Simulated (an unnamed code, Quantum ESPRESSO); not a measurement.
# Zr2CO2 MXene, 1 layer against a metal electrode, part 2 of 5

Aim: potential against charge for Zr2CO2 MXene, 1 layer facing a metal electrode, and the capacitance that follows.

Quantum ESPRESSO 7.5; plane-wave DFT, PBE, GBRV ultrasoft pseudopotentials; geometry by the unnamed code with PAW datasets.

So far: Starting point; Relaxation with the unnamed code.

## (3) Self-consistent run: charge -0.0281 e

ESM with bc3 puts vacuum below and a metal electrode at the cell's upper end, z = c/2, which holds the counter charge and sets the zero of potential. tot_charge counts missing electrons, so a negative value adds electrons. The energies and forces that the log prints for charged cells are not used here.

Level of this step: plane-wave DFT, PBE, GBRV ultrasoft pseudopotentials (Quantum ESPRESSO 7.5).

Contents of q0.in:

```
&control
  prefix = 'q0'
  outdir = './out'
  pseudo_dir = './pseudo'
  calculation = 'scf'
  tprnfor = .true.
/
&system
  ibrav = 0
  nat = 5
  ntyp = 3
  ecutwfc = 40
  ecutrho = 200
  occupations = 'smearing'
  smearing = 'fd'
  degauss = 0.004
  assume_isolated = 'esm'
  esm_bc = 'bc3'
  tot_charge = -0.0281
/
&electrons
  conv_thr = 1e-08
  mixing_beta = 0.4
  electron_maxstep = 120
  mixing_mode = 'local-TF'
/
ATOMIC_SPECIES
  O   15.9990  o_pbe_v1.2.uspp.F.UPF
  Zr  91.2240  zr_pbe_v1.uspp.F.UPF
  C   12.0110  c_pbe_v1.2.uspp.F.UPF
CELL_PARAMETERS angstrom
  3.30647188254112 0.00000000000000 0.00000000000000
  -1.65323594127056 2.86348864717957 0.00000000000000
  0.00000000000000 0.00000000000000 20.95294679560000
ATOMIC_POSITIONS crystal
  O   0.333333333333 0.666666666667 0.032587951748
  Zr  0.666666666667 0.333333333333 0.076450366550
  C   -0.000000000000 -0.000000000000 0.143177828774
  Zr  0.333333333333 0.666666666667 0.209905515125
  O   0.666666666667 0.333333333333 0.253767951244
K_POINTS automatic
  24 24 1 0 0 0
```

On the command line:

```sh
$ OMP_NUM_THREADS=1 mpirun -n 4 pw.x -nk 4 -in q0.in > q0.out
```

The program printed:

```text
Program PWSCF v.7.5 starts
[citation notice left out]

     Parallel version (MPI & OpenMP), running on       4 processor cores
     Number of MPI processes:                 4
     Threads/MPI process:                     1

     MPI processes distributed on     1 nodes
[...]
Current dimensions of program PWSCF are:
     Max number of different atomic species (ntypx) = 10
     Max number of k-points (npk) =  40000
     Max angular momentum in pseudopotentials (lmaxx) =  4
     Message from routine setup:
     using ibrav=0 with symmetry is DISCOURAGED, use correct ibrav instead

     K-points division:     npool     =       4
     Subspace diagonalization in iterative solution of the eigenvalue problem:
     a serial algorithm will be used

     G-vector sticks info
     --------------------
     sticks:   dense  smooth     PW     G-vecs:    dense   smooth      PW
     Sum         547     433    127                63857    45927    7643

     Using Slab Decomposition

     bravais-lattice index     =            0
     lattice parameter (alat)  =       6.2483  a.u.
     unit-cell volume          =    1338.7578 (a.u.)^3
     number of atoms/cell      =            5
     number of atomic types    =            3
     number of electrons       =        40.03
     number of Kohn-Sham states=           24
     kinetic-energy cutoff     =      40.0000  Ry
     charge density cutoff     =     200.0000  Ry
     scf convergence threshold =      1.0E-08
     mixing beta               =       0.4000
     number of iterations used =            8  local-TF  mixing
     Exchange-correlation= SLA  PW   PBE  PBE
                           (   1   4   3   4   0   0   0)

     Effective Screening Medium Method
     =================================
     Boundary Conditions: Vacuum-Slab-Metal
     total charge in unit cell        =  -0.0281
     grid points for fit at edges     =        4

     celldm(1)=   6.248326  celldm(2)=   0.000000  celldm(3)=   0.000000
     celldm(4)=   0.000000  celldm(5)=   0.000000  celldm(6)=   0.000000

     crystal axes: (cart. coord. in units of alat)
               a(1) = (   1.000000   0.000000   0.000000 )
               a(2) = (  -0.500000   0.866025   0.000000 )
               a(3) = (   0.000000   0.000000   6.336950 )

     reciprocal axes: (cart. coord. in units 2 pi/alat)
               b(1) = (  1.000000  0.577350 -0.000000 )
               b(2) = (  0.000000  1.154701  0.000000 )
               b(3) = (  0.000000 -0.000000  0.157805 )

     PseudoPot. # 1 for O  read from file:
     ./pseudo/o_pbe_v1.2.uspp.F.UPF
     Pseudo is Ultrasoft + core correction, Zval =  6.0
     Generated by new atomic code, or converted to UPF format
     Using radial grid of  737 points,  5 beta functions with:
                l(1) =   0
                l(2) =   0
                l(3) =   1
                l(4) =   1
                l(5) =   2
     Q(r) pseudized with  8 coefficients,  rinner =    0.900   0.900   0.900
                                                       0.900   0.900

     PseudoPot. # 2 for Zr read from file:
     ./pseudo/zr_pbe_v1.uspp.F.UPF
     Pseudo is Ultrasoft + core correction, Zval = 12.0
     Generated by new atomic code, or converted to UPF format
     Using radial grid of  887 points,  6 beta functions with:
                l(1) =   0
                l(2) =   0
                l(3) =   1
                l(4) =   1
                l(5) =   2
                l(6) =   2
     Q(r) pseudized with  6 coefficients,  rinner =    1.200   1.200   1.200
                                                       1.200   1.200

     PseudoPot. # 3 for C  read from file:
     ./pseudo/c_pbe_v1.2.uspp.F.UPF
     Pseudo is Ultrasoft + core correction, Zval =  4.0
     Generated by new atomic code, or converted to UPF format
     Using radial grid of  721 points,  4 beta functions with:
                l(1) =   0
                l(2) =   0
                l(3) =   1
                l(4) =   1
     Q(r) pseudized with  8 coefficients,  rinner =    1.100   1.100   1.100

     atomic species   valence    mass     pseudopotential
     O                 6.00    15.99900     O ( 1.00)
     Zr               12.00    91.22400     Zr( 1.00)
     C                 4.00    12.01100     C ( 1.00)

      6 Sym. Ops. (no inversion) found

   Cartesian axes

     site n.     atom                  positions (alat units)
         1        O      tau(   1) = (  -0.0000000   0.5773503   0.2065082  )
         2        Zr     tau(   2) = (   0.5000000   0.2886751   0.4844621  )
         3        C      tau(   3) = (   0.0000000   0.0000000   0.9073107  )
         4        Zr     tau(   4) = (  -0.0000000   0.5773503   1.3301607  )
         5        O      tau(   5) = (   0.5000000   0.2886751   1.6081148  )

     number of k points=    61  Fermi-Dirac smearing, width (Ry)=  0.0040
                       cart. coord. in units 2pi/alat
        k(    1) = (   0.0000000   0.0000000   0.0000000), wk =   0.0034722
        k(    2) = (   0.0000000   0.0481125   0.0000000), wk =   0.0208333
        k(    3) = (   0.0000000   0.0962250   0.0000000), wk =   0.0208333
        k(    4) = (   0.0000000   0.1443376   0.0000000), wk =   0.0208333
        k(    5) = (   0.0000000   0.1924501   0.0000000), wk =   0.0208333
        k(    6) = (   0.0000000   0.2405626   0.0000000), wk =   0.0208333
        k(    7) = (   0.0000000   0.2886751   0.0000000), wk =   0.0208333
        k(    8) = (   0.0000000   0.3367877   0.0000000), wk =   0.0208333
        k(    9) = (   0.0000000   0.3849002   0.0000000), wk =   0.0208333
        k(   10) = (   0.0000000   0.4330127   0.0000000), wk =   0.0208333
[...]
k(   61) = (   0.3333333   0.5773503   0.0000000), wk =   0.0069444

     Dense  grid:    63857 G-vectors     FFT dimensions: (  30,  30, 180)

     Smooth grid:    45927 G-vectors     FFT dimensions: (  25,  25, 160)

     Check: negative core charge=   -0.000001

     Initial potential from superposition of free atoms

     starting charge      39.9957, renormalised to      40.0281

     negative rho (up, down):  1.197E-01 0.000E+00
     Starting wfcs are   38 randomized atomic wfcs

     Self-consistent Calculation

     iteration #  1     ecut=    40.00 Ry     beta= 0.40
     Davidson diagonalization with overlap
[...]
total energy              =    -274.92690387 Ry
     estimated scf accuracy    <       0.04471303 Ry

     iteration #  7     ecut=    40.00 Ry     beta= 0.40
[...]
negative rho (up, down):  1.322E-01 0.000E+00

[...]
total energy              =    -274.94047114 Ry
     estimated scf accuracy    <       0.04755420 Ry

     iteration #  8     ecut=    40.00 Ry     beta= 0.40
[...]
negative rho (up, down):  1.319E-01 0.000E+00

[...]
total energy              =    -274.93750342 Ry
     estimated scf accuracy    <       0.04619375 Ry

     iteration #  9     ecut=    40.00 Ry     beta= 0.40
[...]
negative rho (up, down):  1.321E-01 0.000E+00

[...]
total energy              =    -274.94163173 Ry
     estimated scf accuracy    <       0.04344303 Ry

     iteration # 10     ecut=    40.00 Ry     beta= 0.40
[...]
negative rho (up, down):  1.319E-01 0.000E+00

[...]
total energy              =    -274.95871056 Ry
     estimated scf accuracy    <       0.09699276 Ry

     iteration # 11     ecut=    40.00 Ry     beta= 0.40
[...]
negative rho (up, down):  1.284E-01 0.000E+00

[...]
total energy              =    -274.93704216 Ry
     estimated scf accuracy    <       0.10586574 Ry

     iteration # 12     ecut=    40.00 Ry     beta= 0.40
[...]
negative rho (up, down):  1.259E-01 0.000E+00

[...]
total energy              =    -274.95559051 Ry
     estimated scf accuracy    <       0.05354777 Ry

     iteration # 13     ecut=    40.00 Ry     beta= 0.40
[...]
negative rho (up, down):  1.238E-01 0.000E+00

[...]
total energy              =    -274.98978956 Ry
     estimated scf accuracy    <       0.10304703 Ry

     iteration # 14     ecut=    40.00 Ry     beta= 0.40
[...]
negative rho (up, down):  1.244E-01 0.000E+00

[...]
total energy              =    -274.97175127 Ry
     estimated scf accuracy    <       0.31631098 Ry

[...]
iteration # 37     ecut=    40.00 Ry     beta= 0.40
[...]
c_bands:  1 eigenvalues not converged
     c_bands:  1 eigenvalues not converged
[...]
negative rho (up, down):  1.270E-01 0.000E+00

[...]
total energy              =    -274.92977321 Ry
     estimated scf accuracy    <       0.00000132 Ry

     iteration # 38     ecut=    40.00 Ry     beta= 0.40
[...]
negative rho (up, down):  1.270E-01 0.000E+00

[...]
total energy              =    -274.92977099 Ry
     estimated scf accuracy    <       0.00000069 Ry

     iteration # 39     ecut=    40.00 Ry     beta= 0.40
[...]
negative rho (up, down):  1.270E-01 0.000E+00

[...]
total energy              =    -274.92975168 Ry
     estimated scf accuracy    <       0.00000029 Ry

     iteration # 40     ecut=    40.00 Ry     beta= 0.40
[...]
negative rho (up, down):  1.271E-01 0.000E+00

[...]
total energy              =    -274.92971760 Ry
     estimated scf accuracy    <       0.00000033 Ry

     iteration # 41     ecut=    40.00 Ry     beta= 0.40
[...]
negative rho (up, down):  1.271E-01 0.000E+00

[...]
total energy              =    -274.92971174 Ry
     estimated scf accuracy    <       0.00000014 Ry

     iteration # 42     ecut=    40.00 Ry     beta= 0.40
[...]
negative rho (up, down):  1.271E-01 0.000E+00

[...]
total energy              =    -274.92970257 Ry
     estimated scf accuracy    <       0.00000001 Ry

     iteration # 43     ecut=    40.00 Ry     beta= 0.40
[...]
c_bands:  1 eigenvalues not converged
     c_bands:  1 eigenvalues not converged
     c_bands:  1 eigenvalues not converged
     c_bands:  2 eigenvalues not converged
[...]
negative rho (up, down):  1.271E-01 0.000E+00

[...]
total energy              =    -274.92970432 Ry
     estimated scf accuracy    <       0.00000002 Ry

     iteration # 44     ecut=    40.00 Ry     beta= 0.40
[...]
negative rho (up, down):  1.271E-01 0.000E+00

[...]
End of self-consistent calculation

          k = 0.0000 0.0000 0.0000 (  5719 PWs)   bands (ev):

   -51.6936 -51.6357 -30.0513 -29.7115 -29.4512 -29.4512 -29.3984 -29.3984
   -21.0612 -20.9215 -12.4805  -8.0811  -7.8139  -7.8139  -7.4856  -7.4856
    -7.0504  -4.0736  -2.8728  -2.8728  -1.0359  -1.0356  -0.6129   0.3656

          k = 0.0000 0.0481 0.0000 (  5741 PWs)   bands (ev):

   -51.6922 -51.6345 -30.0468 -29.7138 -29.4641 -29.4544 -29.4139 -29.4008
   -21.0503 -20.9124 -12.4830  -8.0709  -7.8075  -7.7969  -7.5001  -7.4730
    -7.0214  -4.0369  -3.0298  -2.9473  -0.9979  -0.9441  -0.6191   0.3789

          k = 0.0000 0.0962 0.0000 (  5739 PWs)   bands (ev):

   -51.6880 -51.6308 -30.0336 -29.7233 -29.5014 -29.4638 -29.4569 -29.4079
   -21.0193 -20.8863 -12.4877  -8.0479  -7.7850  -7.7476  -7.5293  -7.4364
    -6.9408  -3.9475  -3.4107  -3.1288  -1.0407  -0.7163  -0.5163   0.5274

          k = 0.0000 0.1443 0.0000 (  5727 PWs)   bands (ev):

   -51.6813 -51.6250 -30.0124 -29.7476 -29.5628 -29.5116 -29.4787 -29.4192
   -20.9733 -20.8466 -12.4877  -8.0353  -7.7397  -7.6706  -7.5355  -7.3797
    -6.8270  -3.9431  -3.7951  -3.3478  -1.1931  -0.4411  -0.3086   0.6390

          k = 0.0000 0.1925 0.0000 (  5725 PWs)   bands (ev):

   -51.6725 -51.6175 -29.9844 -29.7981 -29.6511 -29.5521 -29.4978 -29.4340
   -20.9189 -20.7983 -12.4742  -8.0516  -7.6740  -7.5739  -7.4789  -7.3091
    -6.7097  -4.3941  -3.7818  -3.5574  -1.3528  -0.1903  -0.0870   0.7304

          k = 0.0000 0.2406 0.0000 (  5715 PWs)   bands (ev):

   -51.6623 -51.6087 -29.9523 -29.8759 -29.7564 -29.5718 -29.5197 -29.4514
   -20.8632 -20.7472 -12.4386  -8.0849  -7.6042  -7.4676  -7.3528  -7.2314
    -6.6294  -4.8147  -3.8228  -3.7319  -1.4824   0.0132   0.1199   0.8623

[...]
the Fermi energy is    -1.9493 ev

!    total energy              =    -274.92969921 Ry
     estimated scf accuracy    <          7.6E-09 Ry
     smearing contrib. (-TS)   =      -0.00032376 Ry
     internal energy E=F+TS    =    -274.92937545 Ry

     The total energy is F=E-TS. E is the sum of the following terms:
     one-electron contribution =  -14615.38990650 Ry
     hartree contribution      =    7306.71863052 Ry
     xc contribution           =     -53.90810926 Ry
     ewald contribution        =    7087.65000979 Ry

     convergence has been achieved in  44 iterations

     negative rho (up, down):  1.271E-01 0.000E+00

     Forces acting on atoms (cartesian axes, Ry/au):

     atom    1 type  1   force =     0.00000000   -0.00000000   -0.00141422
     atom    2 type  2   force =    -0.00000000   -0.00000000    0.00126529
     atom    3 type  3   force =     0.00000000   -0.00000000    0.00337586
     atom    4 type  2   force =     0.00000000    0.00000000   -0.01322157
     atom    5 type  1   force =     0.00000000    0.00000000    0.01021392

     Total force =     0.017150     Total SCF correction =     0.000350

[...]
=------------------------------------------------------------------------------=
   JOB DONE.
=------------------------------------------------------------------------------=
[...]
```

Hardware: 4 MPI ranks of Intel Xeon Platinum 8259CL at 2.50GHz (Skylake/Cascade Lake), shared host.

This step gave:

| Item | Value |
| --- | --- |
| Fermi energy | -1.949 eV |
| vacuum line at the lower end of the cell, over the Fermi level | 4.454 eV |
| slope of the potential above | -0.5377 eV/Å |
| vacuum line at the upper end of the cell, over the Fermi level | 1.949 eV |

Electrostatic potential energy of an electron; zero at the Fermi level. Potential energy, planar mean against z:

```tsv
z (Å)	potential energy, planar mean (eV)
-10.0	4.45
-9.5	4.45
-9.0	4.45
-8.5	4.45
-8.0	4.45
-7.5	4.45
-7.0	4.45
-6.5	4.45
-6.0	4.45
-5.5	4.45
-5.0	4.45
-4.5	4.45
-4.0	4.45
-3.5	4.45
-3.0	4.45
-2.5	4.45
-2.0	4.45
-1.5	4.44
-1.0	4.38
-0.5	4.04
0.0	2.17
0.5	-7.03
1.0	-14.8
1.5	-25.7
2.0	-17.3
2.5	-5.66
3.0	-7.81
3.5	-5.59
4.0	-17.3
4.5	-25.6
5.0	-14.9
5.5	-7.24
6.0	1.87
6.5	3.62
7.0	3.72
7.5	3.53
8.0	3.27
8.5	3.01
9.0	2.74
9.5	2.48
10.0	2.20
```

The run needed 44 iterations to bring the estimated error under 1e-08 Ry.

Inside the slab this potential holds the local part of the pseudopotentials, which can be repulsive at the nuclei; only its value in the vacuum has a meaning of its own.

Gauss's law asks for a slope of 180.95 q/A = -0.537 eV/Å in the gap; the run gives -0.538.

## (4) Ground state: charge -0.0141 e

The charge is stepped; where the run before has converged, its density is the start.

q1.in, as its differences from the input of step 3:

```diff
@@ -1,3 +1,3 @@
 &control
-  prefix = 'q0'
+  prefix = 'q1'
   outdir = './out'
@@ -18,3 +18,3 @@
   esm_bc = 'bc3'
-  tot_charge = -0.0281
+  tot_charge = -0.0141
 /
@@ -25,2 +25,3 @@
   mixing_mode = 'local-TF'
+  startingpot = 'file'
 /
```

On the command line:

```sh
$ cp -r out/q0.save out/q1.save
$ OMP_NUM_THREADS=1 mpirun -n 4 pw.x -nk 4 -in q1.in > q1.out
```

The program printed:

```text
[banner, memory and clock lines left out]
Program PWSCF v.7.5 starts
[...]
Message from routine setup:
[...]
number of electrons       =        40.01
     number of Kohn-Sham states=           24
     kinetic-energy cutoff     =      40.0000  Ry
     charge density cutoff     =     200.0000  Ry
[...]
number of k points=    61  Fermi-Dirac smearing, width (Ry)=  0.0040
[...]
Dense  grid:    63857 G-vectors     FFT dimensions: (  30,  30, 180)
[...]
The initial density is read from file :
[...]
negative rho (up, down):  1.271E-01 0.000E+00
     Starting wfcs are   38 randomized atomic wfcs
[...]
negative rho (up, down):  1.271E-01 0.000E+00
[...]
estimated scf accuracy    <       0.01164493 Ry
[...]
negative rho (up, down):  1.274E-01 0.000E+00
[...]
estimated scf accuracy    <       0.00847346 Ry
[...]
negative rho (up, down):  1.272E-01 0.000E+00
[...]
estimated scf accuracy    <       0.00085671 Ry
[...]
negative rho (up, down):  1.270E-01 0.000E+00
[...]
estimated scf accuracy    <       0.00082964 Ry
[...]
negative rho (up, down):  1.269E-01 0.000E+00
[...]
estimated scf accuracy    <       0.00009963 Ry
[...]
negative rho (up, down):  1.269E-01 0.000E+00
[...]
estimated scf accuracy    <       0.00126386 Ry
[...]
negative rho (up, down):  1.268E-01 0.000E+00
[...]
estimated scf accuracy    <       0.00088502 Ry
[...]
negative rho (up, down):  1.269E-01 0.000E+00
[...]
estimated scf accuracy    <       0.00003312 Ry
[...]
negative rho (up, down):  1.269E-01 0.000E+00
[...]
estimated scf accuracy    <       0.00001133 Ry
[...]
negative rho (up, down):  1.269E-01 0.000E+00
[...]
estimated scf accuracy    <       0.00005689 Ry
[...]
negative rho (up, down):  1.269E-01 0.000E+00
[...]
estimated scf accuracy    <       0.00004916 Ry
[...]
negative rho (up, down):  1.270E-01 0.000E+00
[...]
estimated scf accuracy    <       0.00003095 Ry
[...]
negative rho (up, down):  1.270E-01 0.000E+00
[...]
estimated scf accuracy    <       0.00000380 Ry
[...]
negative rho (up, down):  1.270E-01 0.000E+00
[...]
estimated scf accuracy    <       0.00000167 Ry
[...]
negative rho (up, down):  1.270E-01 0.000E+00
[...]
estimated scf accuracy    <       0.00000501 Ry
[...]
negative rho (up, down):  1.270E-01 0.000E+00
[...]
estimated scf accuracy    <       0.00000071 Ry
[...]
negative rho (up, down):  1.271E-01 0.000E+00
[...]
estimated scf accuracy    <       0.00000142 Ry
[...]
negative rho (up, down):  1.271E-01 0.000E+00
[...]
estimated scf accuracy    <       0.00000042 Ry
[...]
negative rho (up, down):  1.271E-01 0.000E+00
[...]
estimated scf accuracy    <       0.00000058 Ry
[...]
negative rho (up, down):  1.271E-01 0.000E+00
[...]
estimated scf accuracy    <       0.00000029 Ry
[...]
negative rho (up, down):  1.271E-01 0.000E+00
[...]
estimated scf accuracy    <       0.00000002 Ry
[...]
negative rho (up, down):  1.271E-01 0.000E+00
[...]
estimated scf accuracy    <       0.00000008 Ry
[...]
negative rho (up, down):  1.271E-01 0.000E+00
[...]
estimated scf accuracy    <       0.00000001 Ry
[...]
negative rho (up, down):  1.271E-01 0.000E+00
[...]
the Fermi energy is    -3.2113 ev
!    total energy              =    -274.92703236 Ry
     estimated scf accuracy    <          4.3E-09 Ry
     smearing contrib. (-TS)   =      -0.00020076 Ry
     internal energy E=F+TS    =    -274.92683160 Ry
[...]
one-electron contribution =  -14611.79914875 Ry
     hartree contribution      =    7303.12154621 Ry
     xc contribution           =     -53.89923885 Ry
     ewald contribution        =    7087.65000979 Ry
     convergence has been achieved in  24 iterations
     negative rho (up, down):  1.271E-01 0.000E+00
[...]
Total force =     0.008980     Total SCF correction =     0.000320
[...]
```

Read from the output:

| Property | Result |
| --- | --- |
| Fermi energy | -3.211 eV |
| vacuum line at the lower end of the cell, over the Fermi level | 4.471 eV |
| slope of the potential above | -0.2698 eV/Å |
| vacuum line at the upper end of the cell, over the Fermi level | 3.211 eV |

The electrode's potential over the Fermi level goes from 1.949 to 3.211 eV, the far face's from 4.454 to 4.471 eV.

(Continued in part 3 of 5.)

[Logs are printed without paths, hosts, clocks, repeated set-up lines and the standing remarks that a program may print on its own settings, such as how far it seeks lower states.]

[Hosts, paths, dates, database ids (printed as entryN), source tags and the programs' standing remarks are cut or masked in the printed files.]

[Maps of the electrostatic potential energy from the unnamed code leave out the sawtooth potential of an applied field or a dipole correction, so their vacuum need not be flat; planar profiles and work functions include it.]
